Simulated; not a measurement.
# The Zr2NOS MXene monolayer between two gates

How does the Zr2NOS MXene monolayer take up charge from its gate?

Main program and level: unnamed code; plane-wave DFT, PBEsol-D3(BJ), built-in PAW.

## 1. Starting point

The cell holds 5 atoms: 1 S, 2 Zr, 1 N and 1 O. Its edges and angles: a = 3.217 Å, b = 3.217 Å, c = 42.237 Å, α = 90.0°, β = 90.0°, γ = 120.0°. Vacuum lies along c.

## 2. Relaxing the slab

The starting cell is a guess, so the in-plane lattice and the atoms are relaxed first, with the slab cut off from its images along the normal.

The input, input.yaml:

```yaml
crystal:
  lattice:
    - [3.2175, 0.0, 0.0]
    - [-1.60875, 2.7864367367, 0.0]
    - [0.0, 0.0, 42.2365260438]
  atoms:
    - { symbol: S, position: [0.3333333333, 0.6666666667, 0.4332742703] }
    - { symbol: Zr, position: [0.6666666667, 0.3333333333, 0.4771861427], spin: 1.0 }
    - { symbol: "N", position: [0.0, 0.0, 0.5072440073] }
    - { symbol: Zr, position: [0.3333333333, 0.6666666667, 0.5373018718], spin: 1.0 }
    - { symbol: O, position: [0.6666666667, 0.3333333333, 0.5667257297] }
  periodic: [true, true, false]
magnetization:
  spin_polarized: true
kpoints:
  mp_grid: { grid: [12, 12, 1] }
hamiltonian:
  xc: pbesol
  dispersion: d3bj
scf:
  occupations: { method: fermi_dirac, width: 0.05 }
  convergence: { dr2_threshold: 1.0e-09 }
relax:
  f_tol: 0.004
  max_steps: 90
  cell: {}
output:
  write_potential: true
  write_density: true
  volumetric_format: npy
```

Run with:

```
$ dft run input.yaml --threads 4 --pin off --max-ram 12288MiB --backend cpu --events-out ev --progress --plain --runs-dir out
```

Numbers of over 12 decimals in the logs are rounded to 6 here.

The program printed:

```text
Warning: relax.cell: scf.convergence.dr2_threshold = 1e-9 eV is looser than the 2.04498185763e-10 eV advised for a relaxation that steers and ends on the stress (1e-10 eV for each atom of the cell: 5, times the square of relax.cell.stress_2d_tol = 0.05 N/m over 15.6 Å (the atoms' height at the walk's start and 5 Å past either face), 3.198e-2 GPa, over a crystal's default 0.05). What an SCF threshold leaves in a stress goes as its square root, and in the free energy as the threshold itself, and one threshold admits the most on a small cell: [figures from the program's tests cut] Set scf.convergence.dr2_threshold to 2.04498185763e-10 eV or tighter. [rest of the remark cut]
Engine: dft, x86_64-unknown-linux-gnu
Pseudopotentials: kind: paw
Pseudopotential: S, paw, valence charge 6, recommended cutoff 420 eV (normal), S.paw
Pseudopotential: Zr, paw, valence charge 12, recommended cutoff 420 eV (normal), Zr.paw
Pseudopotential: N, paw, valence charge 5, recommended cutoff 420 eV (normal), N.paw
Pseudopotential: O, paw, valence charge 6, recommended cutoff 420 eV (normal), O.paw
Functional definition: PBEsol
  exchange = pbesol_x
  correlation = pbesol_c
Crystal: 5 atoms, lattice volume = 378.666 Å³
Basis set: ecut = 420 eV, 7521 PW (Γ), exchange–correlation on 48×48×576 points (8 copies of the dense FFT grid, shifted against one another)
Bands: 27, of which v1, the nominal top of the filled ones, is band 21 counted from 1 (20 counted from 0)
Symmetry: 6 space group operations
Space group: P3m1 (ITA 156), of the structure as read, at distance tolerance 7.2e-5 Å
Magnetic group: BNS 156.49 (UNI 1279), of the structure as read, at distance tolerance 7.2e-5 Å
k-points: 19 of 144 (time reversal used)
Non-local potential: S, projectors of the file, l = 0: 2, l = 1: 2, l = 2: 2
Non-local potential: Zr, projectors of the file, l = 0: 3, l = 1: 2, l = 2: 2, l = 3: 2
Non-local potential: N, projectors of the file, l = 0: 2, l = 1: 2, l = 2: 1
Non-local potential: O, projectors of the file, l = 0: 2, l = 1: 2, l = 2: 1
PAW form: soft (Blöchl's): semilocal exchange-correlation on the pseudo side does not see the compensation charge
PAW frozen core: S, regenerated for the run's functional, and the local potential with it (the file was generated under x = pbe(κ = 0.804, μ = 0.219515), c = pbe(β = 0.066725))
PAW frozen core: Zr, regenerated for the run's functional, and the local potential with it (the file was generated under x = pbe(κ = 0.804, μ = 0.219515), c = pbe(β = 0.066725))
PAW frozen core: N, regenerated for the run's functional, and the local potential with it (the file was generated under x = pbe(κ = 0.804, μ = 0.219515), c = pbe(β = 0.066725))
PAW frozen core: O, regenerated for the run's functional, and the local potential with it (the file was generated under x = pbe(κ = 0.804, μ = 0.219515), c = pbe(β = 0.066725))
PAW one-centre angular grid: S, 110 points (default); XC on 64 Gauss nodes
PAW one-centre angular grid: Zr, 590 points (default); XC on 64 Gauss nodes
PAW one-centre angular grid: N, 110 points (default); XC on 64 Gauss nodes
PAW one-centre angular grid: O, 110 points (default); XC on 64 Gauss nodes
Initial density: superposition of atomic densities (neutral atoms: chi_scale 0, normalization atom)
Starting moments: Σ|m| = 2 μB on 2 of 5 sites
Initial wavefunctions: pseudopotential atomic-orbital guess
Functional: x = pbesol(κ = 0.804, μ = 0.123457), c = pbesol(β = 0.046)
SCF iter   1: F=—  HF=-10093.108973 eV  |F-HF|=—  |Δ(HF+E_count)|=         —  Δρ=2.80e-2 (↑2.80e-2 ↓2.64e-2)  dr2=1.81e1  dr2_m=1.67e-1  M=0.626 μB ∫|m|=0.733 μB  β_m=0.30  ethr=3.10e-3  ⟨swp⟩=13.8  Hψ=8034  notcnv=0
Mixer restart at iter 1: flushing history
preconditioner: auto → LDOS  [metal: Δε(μ)=0.060 eV  Ē_g=10.390 eV  σ=0.050 eV  W_gap=0.29  n_scr=24 (ndim 8)  ℏωp=9.5 eV  f_vac=0.778  D(μ)=2.36/eV (n_scr^D=14)]
spin=Collinear: LDOS preconditioning applied to the charge; magnetization (m = ρ↑ − ρ↓) channel mixes plain (no charge-response kernel on spin).
SCF iter   2: F=—  HF=-10090.547999 eV  |F-HF|=—  |Δ(HF+E_count)|=    2.56e0  Δρ=1.46e-2 (↑1.46e-2 ↓1.29e-2)  dr2=5.24e0  dr2_m=9.60e-2  M=0.491 μB ∫|m|=0.612 μB  β_m=0.45  ethr=3.10e-3  ⟨swp⟩=3.7  Hψ=2389  notcnv=0  defer=46
SCF iter   3: F=—  HF=-10089.782574 eV  |F-HF|=—  |Δ(HF+E_count)|=   7.65e-1  Δρ=4.60e-3 (↑4.60e-3 ↓4.01e-3)  dr2=1.38e-1  dr2_m=1.83e-2  M=0.305 μB ∫|m|=0.391 μB  β_m=0.59  ethr=3.10e-3  ⟨swp⟩=3.6  Hψ=2616  notcnv=0  defer=46
SCF iter   4: F=—  HF=-10089.857437 eV  |F-HF|=—  |Δ(HF+E_count)|=         —  Δρ=1.88e-3 (↑1.88e-3 ↓1.51e-3)  dr2=8.27e-3  dr2_m=7.55e-3  M=0.086 μB ∫|m|=0.133 μB  β_m=0.59  ethr=3.37e-4  ⟨swp⟩=3.7  Hψ=2465  notcnv=0  defer=43
SCF iter   5: F=—  HF=-10089.860634 eV  |F-HF|=—  |Δ(HF+E_count)|=   3.20e-3  Δρ=7.54e-4 (↑7.54e-4 ↓7.53e-4)  dr2=1.90e-3  dr2_m=1.73e-3  M=0.047 μB ∫|m|=0.076 μB  β_m=0.79  ethr=2.02e-5  ⟨swp⟩=3.4  Hψ=2315  notcnv=0  defer=43
SCF iter   6: F=—  HF=-10089.862533 eV  |F-HF|=—  |Δ(HF+E_count)|=   1.90e-3  Δρ=2.06e-4 (↑1.97e-4 ↓2.06e-4)  dr2=4.10e-4  dr2_m=1.20e-4  M=0.013 μB ∫|m|=0.022 μB  β_m=0.79  ethr=4.64e-6  ⟨swp⟩=3.6  Hψ=2325  notcnv=0  defer=43
SCF iter   7: F=—  HF=-10089.862630 eV  |F-HF|=—  |Δ(HF+E_count)|=   9.64e-5  Δρ=6.14e-5 (↑5.33e-5 ↓6.14e-5)  dr2=1.95e-5  dr2_m=9.45e-6  M=0.003 μB ∫|m|=0.006 μB  β_m=0.83  ethr=1.00e-6  ⟨swp⟩=3.3  Hψ=2146  notcnv=0  defer=43
SCF iter   8: F=—  HF=-10089.862644 eV  |F-HF|=—  |Δ(HF+E_count)|=   1.46e-5  Δρ=1.94e-5 (↑1.94e-5 ↓1.61e-5)  dr2=5.39e-6  dr2_m=4.15e-7  M=0.000 μB ∫|m|=0.001 μB  β_m=0.76  ethr=4.75e-8  ⟨swp⟩=3.6  Hψ=2504  notcnv=0  defer=43
SCF iter   9: F=—  HF=-10089.862645 eV  |F-HF|=—  |Δ(HF+E_count)|=   1.43e-7  Δρ=4.83e-6 (↑4.73e-6 ↓4.83e-6)  dr2=1.30e-7  dr2_m=5.69e-8  M=0.000 μB ∫|m|=0.000 μB  β_m=0.81  ethr=1.31e-8  ⟨swp⟩=3.5  Hψ=2168  notcnv=0  defer=43
SCF iter  10: F=—  HF=-10089.862645 eV  |F-HF|=—  |Δ(HF+E_count)|=   3.63e-7  Δρ=1.67e-6 (↑1.67e-6 ↓1.24e-6)  dr2=3.21e-8  dr2_m=4.68e-9  M=0.000 μB ∫|m|=0.000 μB  β_m=0.78  ethr=3.17e-10  ⟨swp⟩=3.3  Hψ=2403  notcnv=0  defer=43
SCF iter  11: F=—  HF=-10089.862645 eV  |F-HF|=—  |Δ(HF+E_count)|=   7.64e-8  Δρ=5.13e-7 (↑4.22e-7 ↓5.13e-7)  dr2=1.84e-9  dr2_m=5.25e-10  M=0.000 μB ∫|m|=0.000 μB  β_m=0.84  ethr=7.84e-11  ⟨swp⟩=3.2  Hψ=2125  notcnv=0  defer=43
SCF iter  12: F=—  HF=-10089.862645 eV  |F-HF|=—  |Δ(HF+E_count)|=   1.37e-8  Δρ=1.87e-7 (↑1.87e-7 ↓8.72e-8)  dr2=2.08e-10  dr2_m=2.81e-11  M=0.000 μB ∫|m|=0.000 μB  β_m=0.80  ethr=4.50e-12  ⟨swp⟩=3.7  Hψ=2410  notcnv=0  defer=43
[...]
relax step   7: F+E_penalty+E_count = -10090.71863913 eV  Δ(F+E_penalty+E_count) = -2.704e-5 eV  max|allowed force component| = 6.675e-4 eV/Å  Δτ_max = 0.0014 Å  P = +0.002 N/m  Ω = 393.520 Å³  energy of the carried Pulay correction = -5.353e-3 eV  fix = [c, alpha, beta]  reactions: c +0.000 N/m  (6 SCF iters, accepted)
[...]
relax step   8: F+E_penalty+E_count = -10090.72555683 eV  Δ(F+E_penalty+E_count) = -6.918e-3 eV  max|allowed force component| = 2.444e-3 eV/Å  Δτ_max = 0.0000 Å  P = +0.142 N/m  Ω = 393.520 Å³  fix = [c, alpha, beta]  reactions: c +0.000 N/m  stress off target by 1.42e-1 N/m on what of the cell is left free  SCF on the basis re-selected at this cell (its energy is not comparable with the rows above)  (6 SCF iters)
[...]
relax step   9: F+E_penalty+E_count = -10090.72546557 eV  Δ(F+E_penalty+E_count) = +9.126e-5 eV  max|allowed force component| = 9.834e-4 eV/Å  Δτ_max = 0.0011 Å  P = +0.003 N/m  Ω = 393.889 Å³  energy of the carried Pulay correction = -1.313e-4 eV  fix = [c, alpha, beta]  reactions: c +0.000 N/m  (7 SCF iters, accepted)
iter 1 solved again at ethr=1.22e-7 eV; its pass at ethr=3.10e-3 eV (dr2=5.01e-5 eV) is discarded
SCF iter   1: F=—  HF=-10090.725453 eV  |F-HF|=—  |Δ(HF+E_count)|=         —  Δρ=4.20e-6 (↑4.19e-6 ↓4.20e-6)  dr2=8.98e-9  dr2_m=7.35e-12  M=-0.000 μB ∫|m|=0.000 μB  β_m=0.65  ethr=1.22e-7  ⟨swp⟩=6.6  Hψ=13374  notcnv=0
eigensolver tolerance schedule: the retry pair's looser diagonalisation over-reported the residual by 5576.47 of it (diagonalisation noise at 0.28 of the residual, at the tolerance the schedule requests for it); recorded, not acted on — ethr = c·dr2/N_el stays at c = 1.0e-1
preconditioner: auto → LDOS  [metal: Δε(μ)=0.033 eV  Ē_g=9.495 eV  σ=0.050 eV  W_gap=0.16  n_scr=22 (ndim 8)  ℏωp=9.4 eV  f_vac=0.796  D(μ)=2.30/eV (n_scr^D=12)]
spin=Collinear: LDOS preconditioning applied to the charge; magnetization (m = ρ↑ − ρ↓) channel mixes plain (no charge-response kernel on spin).
SCF iter   2: F=—  HF=-10090.725551 eV  |F-HF|=—  |Δ(HF+E_count)|=   9.76e-5  Δρ=1.49e-6 (↑1.49e-6 ↓1.48e-6)  dr2=3.09e-9  dr2_m=2.59e-12  M=-0.000 μB ∫|m|=0.000 μB  β_m=0.54  ethr=2.19e-11  ⟨swp⟩=6.1  Hψ=4153  notcnv=0
SCF iter   3: F=—  HF=-10090.725571 eV  |F-HF|=—  |Δ(HF+E_count)|=   1.99e-5  Δρ=6.98e-7 (↑6.98e-7 ↓6.97e-7)  dr2=4.11e-10  dr2_m=1.23e-12  M=-0.000 μB ∫|m|=0.000 μB  β_m=0.61  ethr=7.54e-12  ⟨swp⟩=4.0  Hψ=1955  notcnv=0
SCF iter   4: F=-10090.725582 eV  HF=-10090.725580 eV  |F-HF|=2.06e-6  |Δ(HF+E_count)|=   9.25e-6  Δρ=2.01e-7 (↑2.00e-7 ↓2.01e-7)  dr2=6.33e-11  dr2_m=3.35e-13  M=-0.000 μB ∫|m|=0.000 μB  ethr=1.00e-12  ⟨swp⟩=13.7  Hψ=8887  notcnv=0
the starting moments were not kept: the SCF closed with an absolute magnetisation of 1.7e-6 μB, where they sum to 2 μB in size (2 sites). That is at most 0.1 of that sum. Measured as dr2_m measures the in/out step, that magnetisation stands 2.4e-13 eV from none, at or under the dr2_threshold of 1.0e-9 eV: it is no larger than a step whose dr2_m would equal this threshold.
SCF 10 converged in 4 iterations: F = -10090.725582 eV  dr2 = 6.33e-11
relax step  10: F+E_penalty+E_count = -10090.72558223 eV  Δ(F+E_penalty+E_count) = -1.167e-4 eV  max|allowed force component| = 9.415e-4 eV/Å  Δτ_max = 0.0000 Å  P = +0.004 N/m  Ω = 393.889 Å³  fix = [c, alpha, beta]  reactions: c +0.000 N/m  stress off target by 4.12e-3 N/m on what of the cell is left free  SCF on the basis re-selected at this cell (its energy is not comparable with the rows above)  (4 SCF iters)
basis re-selected at this cell: Δ(F+E_penalty+E_count) = -1.167e-4 eV, ΔP = +0.001 N/m vs the last step (what re-selecting the basis moved, of the pressure what is left beyond the Pulay correction that the steps carried, after the strain that the cell walked since its last selection, with what the two solves' SCF thresholds leave and, on support functions, any second-order correction that the steps lacked; it is no m [...]
WARN: The output density's exchange-correlation potential varies sharply where the density is thin. Do not read a vacuum level from v_tot or v_xc, or from such a field of the output density. On a cell that repeats whose density bears no net charge and no dipole along the vacuum's axis use v_es (v_loc + v_h of the components); under efield.dipole_correction with no amplitude use v_es + v_field, which holds any externa [...]
SCF converged after 4 iterations
Magnetization: -0.0000 μB (20.5000 up, 20.5000 down)
Absolute magnetization: 0.0000 μB (∫|ρ↑−ρ↓|, with the PAW one-centre terms)
Spin contamination: 0.0000 ħ² per cell (⟨S²⟩ above its minimum at these occupations)
Per-site moments (μB) at R_I (Å): [(-1.7407875839321026e-8, 1.025000), (-2.5898093033899767e-7, 0.959186), (2.511847813938422e-7, 0.944793), (-1.9252661824455462e-7, 0.872431), (-3.19571676809724e-8, 0.872431)]
Free energy (F): -10090.725582 eV
Harris-Foulkes:  -10090.725580 eV  (|F-HF|=2.06e-6)
Internal energy: -10090.708605 eV  (E = F + TS)
E sigma→0 (E₀):  -10090.717094 eV
Entropy (-TS):   -0.016977 eV (-3.395 meV/atom)
Fermi energy:    -5.186424 eV
--- Per-component energies (eV) ---
  E_band       = -909.003400
  E_kinetic    = 1085.297133
  E_local      = -140197.894730  (includes V_loc(G=0)·N_el)
  E_nonlocal   = 280.811292
  E_hartree    = 69393.359751
  E_xc         = -553.907606
  E_vxc        = -643.390601  (∫ρ·V_xc dr)
  E_paw        = -6657.398919  (= ΣΔE_a)
  E_vpaw       = -220.549405  (= ΣTr[D̂ρ^β])
  E_aug_tail   = 0.002590  (compensation charges beyond the density's cutoff)
  E_ewald      = 66559.749920
  E_disp       = -1.184812  (pairwise vdW)
  E_core_change = 0.456777  (= ΣΔE_core)
  E_smearing   = -0.016977  (= −TS)
  E_closure    = -0.000000  (closes the sum)
  Σ components = -10090.725582   (vs F -10090.725582, Δ=0.00e0)
--- Forces (eV/Å), atoms counted from 1 ---
  atom   1  S      0.00000000     0.00000000     0.00004417
  atom   2  Zr     0.00000000    -0.00000000     0.00073887
  atom   3  N      0.00000000    -0.00000000    -0.00037251
  atom   4  Zr    -0.00000000    -0.00000000    -0.00094215
  atom   5  O      0.00000000    -0.00000000     0.00052836
  max |Σ_I F_I| component: 3.27e-6 eV/Å
--- 2D stress c σ (N/m, compression-positive) ---
        0.004118      -0.000000      -0.000000
       -0.000000       0.004118       0.000000
       -0.000000       0.000000       0.000000
  P = ½ c Tr σ = 0.0041 N/m
--- Band table (eV; the first three rows and the last of 38) ---
  k-point 0 ↑: bands = [... 17 lower, -7.7792, -6.0495, -6.0495, -4.6471, -4.6471, -4.5474, -2.9461, -2.9032, ... 2 higher]
  k-point 1 ↑: bands = [... 17 lower, -7.7766, -6.4157, -6.2225, -4.8252, -4.3678, -4.2573, -3.1677, -2.8434, ... 2 higher]
  k-point 2 ↑: bands = [... 17 lower, -8.2517, -6.8877, -6.4660, -5.2263, -3.8822, -3.8495, -3.1392, -2.5378, ... 2 higher]
  k-point 18 ↓: bands = [... 17 lower, -9.3854, -8.2592, -7.9094, -4.0307, -3.8774, -3.0656, -2.3481, -2.0386, ... 2 higher]
  the weakly bound empty levels are not read free of the cell's end (no_gap_told)
--- Relaxed structure (8 steps of the walk, 7 accepted, 2 SCFs on fresh bases) ---
  F+E_penalty+E_count = -10090.72558223 eV   max|allowed force component| = 9.415e-4 eV/Å   (the final SCF, on the basis selected at the relaxed cell)
  cell:  # Å, volume = 393.8892 Å³
    - [3.281539, 0, 0]
    - [-1.640770, 2.841897, 0]
    - [0, 0, 42.2365260438]
  atoms:
    - { symbol: S, position: [0.333333, 0.666667, 0.438102] }
    - { symbol: Zr, position: [0.666667, 0.333333, 0.476168] }
    - { symbol: N, position: [1.63835908009977e-18, 0, 0.508087] }
    - { symbol: Zr, position: [0.333333, 0.666667, 0.538559] }
    - { symbol: O, position: [0.666667, 0.333333, 0.560816] }
```

Elapsed: 3.9 min, on 4 threads of Intel Xeon Platinum 8259CL at 2.50GHz (Skylake/Cascade Lake), shared host; peak memory 0.99 GiB; 13 min of CPU time.

The steps of the relaxation:

| step | energy less that of the first step (eV) | largest force component (eV/Å) | volume (Å³) |
| --- | --- | --- | --- |
| 1 | 0.0000 | 4.1858 | 378.67 |
| 2 | -0.7569 | 1.6766 | 382.85 |
| 3 | -0.7102 | 1.1710 | 407.02 |
| 4 | -0.8534 | 0.2383 | 393.71 |
| 5 | -0.8557 | 0.0744 | 393.77 |
| 6 | -0.8560 | 0.0204 | 393.54 |
| 7 | -0.8560 | 0.0007 | 393.52 |
| 8* | -0.8629 | 0.0024 | 393.52 |
| 9 | -0.8628 | 0.0010 | 393.89 |
| 10* | -0.8629 | 0.0009 | 393.89 |

Relaxation steps marked * repeat the geometry before them on a plane-wave basis chosen anew for their cell, so energy and pressure can jump there. Relaxation step 3 was tried and not accepted.

Forces are held to the 6 operations that the run works with; a distortion that breaks them can't arise in this run.

| cell as run | before | after | change |
| --- | --- | --- | --- |
| a (Å) | 3.217 | 3.282 | +2.0 % |
| b (Å) | 3.217 | 3.282 | +2.0 % |

The atoms that moved most (Å, along periodic axes as changes of fractional coordinates times the final cell, across vacuum about the mean position):

| atom | dx | dy | dz | length |
| --- | --- | --- | --- | --- |
| O5 | 0.000 | 0.000 | -0.250 | 0.250 |
| S1 | 0.000 | 0.000 | 0.204 | 0.204 |
| Zr4 | 0.000 | 0.000 | 0.053 | 0.053 |
| Zr2 | 0.000 | 0.000 | -0.043 | 0.043 |
| N3 | 0.000 | 0.000 | 0.036 | 0.036 |

The relaxed structure:

```xyz
5
Lattice="3.2815 0.0000 0.0000 -1.6408 2.8419 0.0000 0.0000 0.0000 42.2365" Properties=species:S:1:pos:R:3
S     0.0000    1.8946   18.5039
Zr    1.6408    0.9473   20.1117
N     0.0000    0.0000   21.4598
Zr    0.0000    1.8946   22.7469
O     1.6408    0.9473   23.6869
```

This step gave:

| Quantity | Value |
| --- | --- |
| energy at zero smearing | -10090.7171 eV |

The lattice constant a goes from 3.217 to 3.282 Å.

(Part 1 of 3 ends here.)

[Logs are printed without paths, hosts, clocks, repeated set-up lines and the standing remarks that a program may print on its own settings, such as how far it seeks lower states.]

[Hosts, paths, dates, database ids (printed as entryN), source tags and the programs' standing remarks are cut or masked in the printed files.]

[Maps of the electrostatic potential energy from the program leave out the sawtooth potential of an applied field or a dipole correction, so their vacuum need not be flat; planar profiles and work functions include it.]
